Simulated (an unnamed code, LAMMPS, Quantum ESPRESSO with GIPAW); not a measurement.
# What 29Si NMR sees in a model borosilicate glass

The model is a borosilicate glass of 25 atoms, Si2B4Li6O13, relaxed by DFT.

```xyz
25
Lattice="5.6274 0.2831 0.1020 0.2831 6.9575 -0.1351 0.1020 -0.1351 6.3962" Properties=species:S:1:pos:R:3 pbc="T T T"
Si    5.0883    5.6790    2.1927
Si    5.1701    2.6183    2.3635
B     2.0736    1.5734    2.4480
B     3.8032    0.7373    4.1672
B     3.8340    0.7520    0.6018
B     1.5694    4.3060    5.5249
Li    1.9068    6.1729    3.6677
Li    1.0888   -0.2301    0.6375
Li    2.3814    4.2003    1.3815
Li    1.8866    2.0943    5.4599
Li    5.0636    5.4501    5.3804
Li    4.4947    2.8629    5.5927
O     4.4281    6.3169    0.8177
O     2.7908    3.7516    5.9062
O     1.1552    2.6186    2.3774
O     1.0675    5.5388    2.0499
O     1.3865    5.6685    5.3236
O     4.4725    4.1069    2.2128
O     4.4258    6.3386    3.5604
O     4.6725    1.8313    3.6892
O     4.9335    1.6734    1.0451
O     2.3786    1.0730    3.6837
O     2.5273    1.1464    1.2368
O     0.4691    3.4735    5.4132
O     3.7173    0.8201    5.5923
```

Atoms are numbered through the whole cell, in this order.

| atom | surroundings | further | mean bond (Å) | bridge angle (°) |
| --- | --- | --- | --- | --- |
| Si1 | Q3 | next 2 B, 1 Si | 1.653 | 133 |
| Si2 | Q4 | next 3 B, 1 Si | 1.638 | 133 |

**Question.** What NMR parameters does DFT with PBE give for these sites (GIPAW shieldings, PAW field gradients)?

Shifts follow from reference lines fitted to measured solids with this functional and these files. 29Si: δ = (307.6 − σ) / 1.246, zero at TMS, fitted to 11 measured sites in Al2Si2O5(OH)4, Al2SiO5, BaSiO3, Li2Si2O5, LiAlSi2O6, Mg3Si4O10(OH)2, Na2Si2O5, SiO2 and SrLi2SiO4 and others, with a scatter of 1.4 ppm (standard error over the points kept). Those crystals were relaxed in atoms and cell by the unnamed code on the PAW set used for this model (soft_1). The σ that goes into the line is σ_iso plus the shape term of a spherical sample, 7.5 ppm here. The silicon line rests on four-coordinate oxides alone.

σ_iso holds no macroscopic shape term. These nuclei have spin ½ and no quadrupolar coupling.

| atom | σ_iso (ppm) | span (ppm) | δ_iso (ppm) |
| --- | --- | --- | --- |
| Si1 | 407.8 | 84.9 | -86.4 |
| Si2 | 422.0 | 33.5 | -97.8 |

The mean 29Si shift falls with the number of bridging anions, by 11 ppm per bridge from Q3 to Q4, the order on which Qn assignments rest, though with so few atoms angles weigh in as well. The shares of structural units belong to this one small cell, cooled at 20 K/ps, and are not those of a real glass. The k mesh (2×2×2, shifted) is coarse and was not converged for this cell. The reference line of 29Si has a scatter of 1.4 ppm.

Measured cost of this study's runs, whether or not they are used above (PBE, Li6Si2B4O13, 25 atoms, k-mesh 2×2×2), on shared hosts:

| program | run | cutoff | hardware | wall time |
| --- | --- | --- | --- | --- |
| unnamed code | SCF and fields at the nuclei | 420 eV | 4 threads of Arm Neoverse V1 | 4.8 s |

Each time is that of one step. Some steps read the files of earlier runs, which need not all be listed here.

[Logs are printed without paths, hosts, clocks, repeated set-up lines and the standing remarks that a program may print on its own settings, such as how far it seeks lower states.]

[Hosts, paths, dates, database ids (printed as entryN), source tags and the programs' standing remarks are cut or masked in the printed files.]

[Where a shifted k mesh is named, it is that of the shielding runs; field gradients and relaxations by the unnamed code can have run on the unshifted mesh.]

[This study's Quantum ESPRESSO runs used a patched development version (8.0dev).]
